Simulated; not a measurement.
**CaO (001) on Ta(100): work function and capacitance**

How does CaO (001) on Ta(100) act as a gate dielectric or work-function layer?

Calculated with an electronic-structure code; plane-wave DFT, PBEsol, built-in PAW.

This is a report of a sequence of runs, with most program output left out.

### 1. Starting point

The cell holds 5 atoms: 5 Ta. Its edges and angles: a = 3.401 Å, b = 3.401 Å, c = 24.478 Å, α = 90.0°, β = 90.0°, γ = 90.0°. Vacuum lies along c.

### 2. The bare metal

The metal alone, strained to the film's lattice, gives the work function from which the change is counted. The dipole correction removes the false field that a one-sided slab makes across the periodic vacuum, so each face gets a flat vacuum level of its own.

The input, input.yaml:

```yaml
crystal:
  lattice:
    - [3.40118362, 0.0, 0.0]
    - [0.0, 3.40118362, 0.0]
    - [0.0, 0.0, 24.4776327406]
  atoms:
    - { symbol: Ta, position: [0.0, 0.0, 0.3676826144] }
    - { symbol: Ta, position: [0.5, 0.5, 0.4338413072] }
    - { symbol: Ta, position: [0.0, 0.0, 0.5] }
    - { symbol: Ta, position: [0.5, 0.5, 0.5661586928] }
    - { symbol: Ta, position: [0.0, 0.0, 0.6323173856] }
kpoints:
  mp_grid: { grid: [10, 10, 1] }
hamiltonian:
  xc: pbesol
scf:
  occupations: { method: fermi_dirac, width: 0.1 }
  convergence: { dr2_threshold: 1.0e-09 }
efield:
  axis: 3
  dipole_correction: true
  ramp_position: 0.97
  ramp_width: 0.06
relax:
  f_tol: 0.005
  max_steps: 90
  constraints: [{ sites: [0, 1] }]
output:
  write_potential: true
  write_density: true
  volumetric_format: npy
```

Command:

```console
dft run input.yaml --threads 4 --pin off --max-ram 8192MiB --backend cpu --events-out ev --progress --plain --runs-dir out
```

Elapsed: 31 s, on 4 threads of Arm Neoverse V1, shared host; peak memory 0.61 GiB.

The steps of the relaxation:

```
step  energy less that of the first step (eV)  largest force component (eV/Å)
   1                                   0.0000                          2.1657
   2                                  -0.3068                          0.7274
   3                                  -0.3722                          0.2888
   4                                  -0.3785                          0.0289
   5                                  -0.3785                          0.0082
   6                                  -0.3786                          0.0007
```

The run keeps the 8 symmetry operations that it works with, so distortions that break them were not tested.

The atoms that moved most (Å):

```
atom     dx     dy      dz  length
 Ta5  0.000  0.000  -0.353   0.353
 Ta3  0.000  0.000  -0.070   0.070
 Ta4  0.000  0.000  -0.054   0.054
```

Numbers from this step:

```
energy at zero smearing        : -49028.1472 eV
work function, upper face      : 3.746 eV
work function, lower face      : 3.919 eV
dipole along the normal        : 0.01107 e·Å
step between the vacuum levels : -0.1731 eV
```

Running mean over 1.619 and then 2.405 Å of the planar mean; the ramp of the sawtooth is left out. Table of electron's electrostatic potential energy less the Fermi level by z:

```
z (Å)  electron's electrostatic potential energy less the Fermi level (eV)
  3.0                                                                 3.92
  3.5                                                                 3.92
  4.0                                                                 3.92
  4.5                                                                 3.91
  5.0                                                                 3.89
  5.5                                                                 3.83
  6.0                                                                 3.66
  6.5                                                                 3.18
  7.0                                                                 2.01
  7.5                                                              -0.0636
  8.0                                                                -2.67
  8.5                                                                -5.29
  9.0                                                                -7.53
  9.5                                                                -9.00
 10.0                                                                -9.65
 10.5                                                                -9.87
 11.0                                                                -9.94
 11.5                                                                -9.94
 12.0                                                                -9.89
 12.5                                                                -9.85
 13.0                                                                -10.0
 13.5                                                                -10.5
 14.0                                                                -10.8
 14.5                                                                -10.5
 15.0                                                                -9.14
 15.5                                                                -6.67
 16.0                                                                -3.61
 16.5                                                               -0.713
 17.0                                                                 1.56
 17.5                                                                 2.90
 18.0                                                                 3.46
 18.5                                                                 3.65
 19.0                                                                 3.71
 19.5                                                                 3.74
 20.0                                                                 3.74
 20.5                                                                 3.74
 21.0                                                                 3.75
```

The relaxation took 6 steps and lowered the energy by 0.38 eV; the largest force on the free atoms ends at 7.3e-4 eV/Å.

The work function of the upper face is 3.75 eV.

### 3. Film on the metal, relaxed, 7 atoms, units 1

System of this step: 1 unit of CaO (001) on Ta(100). The cell holds 7 atoms: 5 Ta, 1 Ca and 1 O. Cell: a = 3.401 Å, b = 3.401 Å, c = 26.956 Å, α = 90.0°, β = 90.0°, γ = 90.0°. Regions: metal, 5 atoms (5 Ta); film, 2 atoms (1 Ca and 1 O). Vacuum lies along c.

The structure is relaxed first, because levels and dipoles at a surface follow the positions of the outer atoms.

input.yaml, the sections that differ from step 2:

```yaml
crystal:
  lattice:
    - [3.40118362, 0.0, 0.0]
    - [0.0, 3.40118362, 0.0]
    - [0.0, 0.0, 26.9556327406]
  atoms:
    - { symbol: Ta, position: [0.0, 0.0, 0.3338819788] }
    - { symbol: Ta, position: [0.5, 0.5, 0.3939587799] }
    - { symbol: Ta, position: [0.0, 0.0, 0.4540355809] }
    - { symbol: Ta, position: [0.5, 0.5, 0.514112382] }
    - { symbol: Ta, position: [0.0, 0.0, 0.574189183] }
    - { symbol: Ca, position: [0.5, 0.5, 0.6661180212] }
    - { symbol: O, position: [0.0, 0.0, 0.6661180212] }
# kpoints, hamiltonian, scf, efield, relax, output: as in step 2
```

Elapsed: 70 s, on 4 threads; peak memory 0.73 GiB; 4.5 min of CPU time.

This run has no spin polarisation although its electron count is odd.

The steps of the relaxation:

```
step  energy less that of the first step (eV)  largest force component (eV/Å)
   1                                   0.0000                          1.6065
   2                                  -0.3053                          1.0246
   3                                  -0.5607                          0.6905
   4                                  -0.6574                          0.3477
   5                                  -0.7067                          0.1552
   6                                  -0.7083                          0.0135
   7                                  -0.7083                          0.0060
   8                                  -0.7083                          0.0001
```

Forces are held to the 8 operations that the run works with; a distortion that breaks them can't arise in this run.

The atoms that moved most (Å):

```
atom     dx     dy      dz  length
  O7  0.000  0.000  -0.694   0.694
 Ca6  0.000  0.000  -0.503   0.503
 Ta5  0.000  0.000  -0.284   0.284
 Ta3  0.000  0.000  -0.078   0.078
 Ta4  0.000  0.000  -0.028   0.028
```

Final coordinates:

```cif
data_structure
_symmetry_space_group_name_H-M 'P 1'
_symmetry_Int_Tables_number 1
_cell_length_a 3.4012
_cell_length_b 3.4012
_cell_length_c 26.9556
_cell_angle_alpha 90.000
_cell_angle_beta 90.000
_cell_angle_gamma 90.000
_cell_volume 311.82
loop_
_atom_site_label
_atom_site_type_symbol
_atom_site_fract_x
_atom_site_fract_y
_atom_site_fract_z
_atom_site_occupancy
Ta1 Ta 0.00000 0.00000 0.33388 1
Ta2 Ta 0.50000 0.50000 0.39396 1
Ta3 Ta 0.00000 0.00000 0.45113 1
Ta4 Ta 0.50000 0.50000 0.51309 1
Ta5 Ta 0.00000 0.00000 0.56366 1
Ca6 Ca 0.50000 0.50000 0.64748 1
O7 O 0.00000 0.00000 0.64036 1
```

This step gave:

```yaml
energy_at_zero_smearing: -51386.8641 eV
work_function_upper_face: 2.708 eV
work_function_lower_face: 3.929 eV
dipole_along_the_normal: 0.07806 e·Å
step_between_the_vacuum_levels: -1.221 eV
```

Running mean over 1.619 and then 2.405 Å of the planar mean; the ramp of the sawtooth is left out. Electron's electrostatic potential energy less the Fermi level against z:

z (Å), electron's electrostatic potential energy less the Fermi level (eV) and a bar from the least value:
```
      3.5        3.9 ##############################
      4.0        3.9 ##############################
      4.5        3.9 ##############################
      5.0        3.9 ##############################
      5.5        3.8 ##############################
      6.0        3.7 #############################
      6.5        3.2 ############################
      7.0        2.0 ##########################
      7.5       -0.1 ######################
      8.0       -2.7 ################
      8.5       -5.3 ###########
      9.0       -7.5 ######
      9.5       -9.0 ###
     10.0       -9.7 ##
     10.5       -9.9 #
     11.0       -9.9 #
     11.5       -9.9 #
     12.0       -9.8 #
     12.5       -9.6 ##
     13.0       -9.7 ##
     13.5      -10.1 #
     14.0      -10.4 
     14.5      -10.4 
     15.0       -9.6 ##
     15.5       -8.6 ####
     16.0       -8.0 #####
     16.5       -7.8 #####
     17.0       -7.7 ######
     17.5       -7.1 #######
     18.0       -5.8 ##########
     18.5       -3.6 ##############
     19.0       -1.1 ###################
     19.5        0.8 #######################
     20.0        1.7 #########################
     20.5        2.2 ##########################
     21.0        2.4 ###########################
     21.5        2.6 ###########################
     22.0        2.6 ###########################
     22.5        2.7 ###########################
     23.0        2.7 ###########################
     23.5        2.7 ###########################
```

The relaxation took 8 steps and lowered the energy by 0.71 eV; the largest force on the free atoms ends at 8.8e-5 eV/Å.

The work function is now 2.71 eV, -1.04 eV from the bare metal.

### 4. Single point, 7 atoms, units 1, field 0.1 V/Å

A sawtooth potential applies the field, turning back in the middle of the vacuum. With the dipole correction the typed value is the field outside the slab. The induced dipole is small, so the SCF threshold is tight.

The input, input.yaml:

```yaml
crystal:
  lattice:
    - [3.40118362, 0.0, 0.0]
    - [0.0, 3.40118362, 0.0]
    - [0.0, 0.0, 26.9556327406]
  atoms:
    - { symbol: Ta, position: [0.0, 0.0, 0.3338819788] }
    - { symbol: Ta, position: [0.5, 0.5, 0.3939587799] }
    - { symbol: Ta, position: [0.0, 0.0, 0.451130626] }
    - { symbol: Ta, position: [0.5, 0.5, 0.5130906167] }
    - { symbol: Ta, position: [0.0, 0.0, 0.5636610976] }
    - { symbol: Ca, position: [0.5, 0.5, 0.647475584] }
    - { symbol: O, position: [0.0, 0.0, 0.6403631399] }
kpoints:
  mp_grid: { grid: [10, 10, 1] }
hamiltonian:
  xc: pbesol
scf:
  occupations: { method: fermi_dirac, width: 0.1 }
  convergence: { dr2_threshold: 1.0e-10 }
efield:
  axis: 3
  dipole_correction: true
  ramp_position: 0.97
  ramp_width: 0.06
  amplitude: 0.1
output:
  write_potential: true
  write_density: true
  volumetric_format: npy
```

Wall time 26 s (4 threads); peak memory 0.77 GiB; 99 s of CPU time.

Numbers from this step:

```yaml
energy_at_zero_smearing: -51386.8767 eV
dipole_along_the_normal: 0.1695 e·Å
```

The dipole is 0.170 e·Å.

### 5. Atoms held, 7 atoms, units 1, field -0.1 V/Å

Changes to input.yaml since step 4:

```diff
@@ -25,3 +25,3 @@
   ramp_width: 0.06
-  amplitude: 0.1
+  amplitude: -0.1
 output:
```

Elapsed: 25 s, on 4 threads; peak memory 0.76 GiB.

Numbers from this step:

- energy at zero smearing: -51386.8610 eV
- dipole along the normal: -0.01377 e·Å

The dipole is -0.0138 e·Å.

### 6. Relaxing in the field, 7 atoms, units 1, field 0.1 V/Å

Now the atoms may follow the field. A weak field makes forces of meV/Å to tens of meV/Å, so the force tolerance is set well below the usual one.

Changes to input.yaml since step 5:

```diff
@@ -25,3 +25,7 @@
   ramp_width: 0.06
-  amplitude: -0.1
+  amplitude: 0.1
+relax:
+  f_tol: 0.001
+  max_steps: 60
+  constraints: [{ sites: [0, 1] }]
 output:
```

Elapsed: 54 s, on 4 threads; peak memory 0.7 GiB.

The steps of the relaxation:

```
step  energy less that of the first step (eV)  largest force component (eV/Å)
   1                                   0.0000                          0.0231
   2                                   0.0000                          0.0325
   3                                   0.0000                          0.0282
   4                                  -0.0001                          0.0046
   5                                  -0.0001                          0.0001
```

Relaxation step 2 was tried and not accepted.

The run keeps the 8 symmetry operations that it works with, so distortions that break them were not tested.

The relaxed structure:

```cif
data_structure
_symmetry_space_group_name_H-M 'P 1'
_symmetry_Int_Tables_number 1
_cell_length_a 3.4012
_cell_length_b 3.4012
_cell_length_c 26.9556
_cell_angle_alpha 90.000
_cell_angle_beta 90.000
_cell_angle_gamma 90.000
_cell_volume 311.82
loop_
_atom_site_label
_atom_site_type_symbol
_atom_site_fract_x
_atom_site_fract_y
_atom_site_fract_z
_atom_site_occupancy
Ta1 Ta 0.00000 0.00000 0.33388 1
Ta2 Ta 0.50000 0.50000 0.39396 1
Ta3 Ta 0.00000 0.00000 0.45113 1
Ta4 Ta 0.50000 0.50000 0.51310 1
Ta5 Ta 0.00000 0.00000 0.56363 1
Ca6 Ca 0.50000 0.50000 0.64729 1
O7 O 0.00000 0.00000 0.64042 1
```

Numbers from this step:

```
energy at zero smearing : -51386.8767 eV
dipole along the normal : 0.1709 e·Å
```

The relaxation took 5 steps and lowered the energy by 6.7e-5 eV; the largest force on the free atoms ends at 7.6e-5 eV/Å.

The dipole is 0.171 e·Å.

### 7. Field on, atoms free, 7 atoms, units 1, field -0.1 V/Å

The opposite sign, again from the field-free geometry; the difference of the two cancels what relaxes without a field.

Changes to input.yaml since step 6:

```diff
@@ -25,3 +25,3 @@
   ramp_width: 0.06
-  amplitude: 0.1
+  amplitude: -0.1
 relax:
```

Run time: 54 s. Hardware: 4 threads; peak memory 0.71 GiB.

No atom moved by 0.005 Å in the relaxation.

This step gave:

```yaml
energy_at_zero_smearing: -51386.8609 eV
dipole_along_the_normal: -0.01479 e·Å
```

The relaxation took 5 steps and lowered the energy by 5.4e-5 eV; the largest force on the free atoms ends at 1.5e-4 eV/Å.

The dipole is -0.0148 e·Å.

[end of part 1 of 3]

[Logs are printed without paths, hosts, clocks, repeated set-up lines and the standing remarks that a program may print on its own settings, such as how far it seeks lower states.]

[Hosts, paths, dates, database ids (printed as entryN), source tags and the programs' standing remarks are cut or masked in the printed files.]

[Maps of the electrostatic potential energy from the program leave out the sawtooth potential of an applied field or a dipole correction, so their vacuum need not be flat; planar profiles and work functions include it.]
